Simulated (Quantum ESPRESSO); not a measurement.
**SrHfO3, cubic perovskite: band edges under a change of volume**

How fast do the gaps move when the cell is scaled evenly? The symmetry of the cell is held, so distortions that would lower it, which this phase may prefer, aren't tested.

Calculated with Quantum ESPRESSO 7.5, PBEsol, GBRV 1.5 ultrasoft potentials, cutoff 680 eV, Fermi–Dirac smearing 0.02 eV, k-mesh 7×7×7, no spin polarisation, no spin-orbit coupling.

Reference cell, relaxed at zero pressure with PBEsol (Pm-3m): a = 4.0997 Å, b = 4.0997 Å, c = 4.0997 Å, α = 90.00°, β = 90.00°, γ = 90.00°.

```csv
atom,x,y,z
Hf,0.5000,0.5000,0.5000
Sr,0.0000,0.0000,0.0000
O,0.5000,0.5000,0.0000
O,0.5000,0.0000,0.5000
O,0.0000,0.5000,0.5000
```

Levels are read on the k-mesh and along lines from Γ to X = (0, 0.5, 0), M = (0.5, 0.5, 0) and R = (0.5, 0.5, 0.5) in the reciprocal basis of this cell (the letters only name these points), and count from the highest filled level.

```csv
ln(V/V0),gap (eV),direct gap at Γ (eV)
−0.0619,3.841,4.006
−0.0408,3.808,4.013
−0.0202,3.774,4.014
0.0000,3.739,4.011
0.0392,3.667,3.990
0.0583,3.630,3.973
```

**Question.** Fit the direct gap at Γ and give it at ln(V/V0) = 0.0198, a row left out above.

A straight line through the 6 rows: the means are −0.004233 for ln(V/V0) and 4.0012 for the level, Σ(Δx)² = 0.01073 and ΣΔxΔy = −0.003121, so the slope is −0.003121/0.01073 = −0.2908 and the intercept 4.0012 − (−0.2908)(−0.004233) = 3.9999.

The slope is the volume deformation potential of this gap, −0.29 eV, as a mean over the range. The line gives 3.994 eV. The run itself gives 4.002 eV, so the estimate misses by 0.008 eV; the fitted rows themselves lie up to 0.012 eV off the law.

The rows curve: the slope runs from 0.33 between the first two to −0.89 eV between the last two, so the line is a mean over the range.

The gap lies below the direct one at Γ in every row. Semilocal functionals give gaps that are too small, and the error differs from valley to valley, so the order of close valleys can be wrong too.

Wall times in the study that this comes from, which may hold more runs than are used here (Quantum ESPRESSO's pw.x, PBEsol, SrHfO3, 5 atoms, k-mesh 7×7×7, cutoff 680.3 eV), all on 8 MPI ranks of Arm Neoverse V1, shared host:

| run | runs | wall time |
| --- | --- | --- |
| cell relaxation | 1 | 19 s |
| relaxation of atoms, bands at fixed density and linear response | 7 | 86 to 97 s each |

[Logs are printed without paths, hosts, clocks, repeated set-up lines and the standing remarks that a program may print on its own settings, such as how far it seeks lower states.]
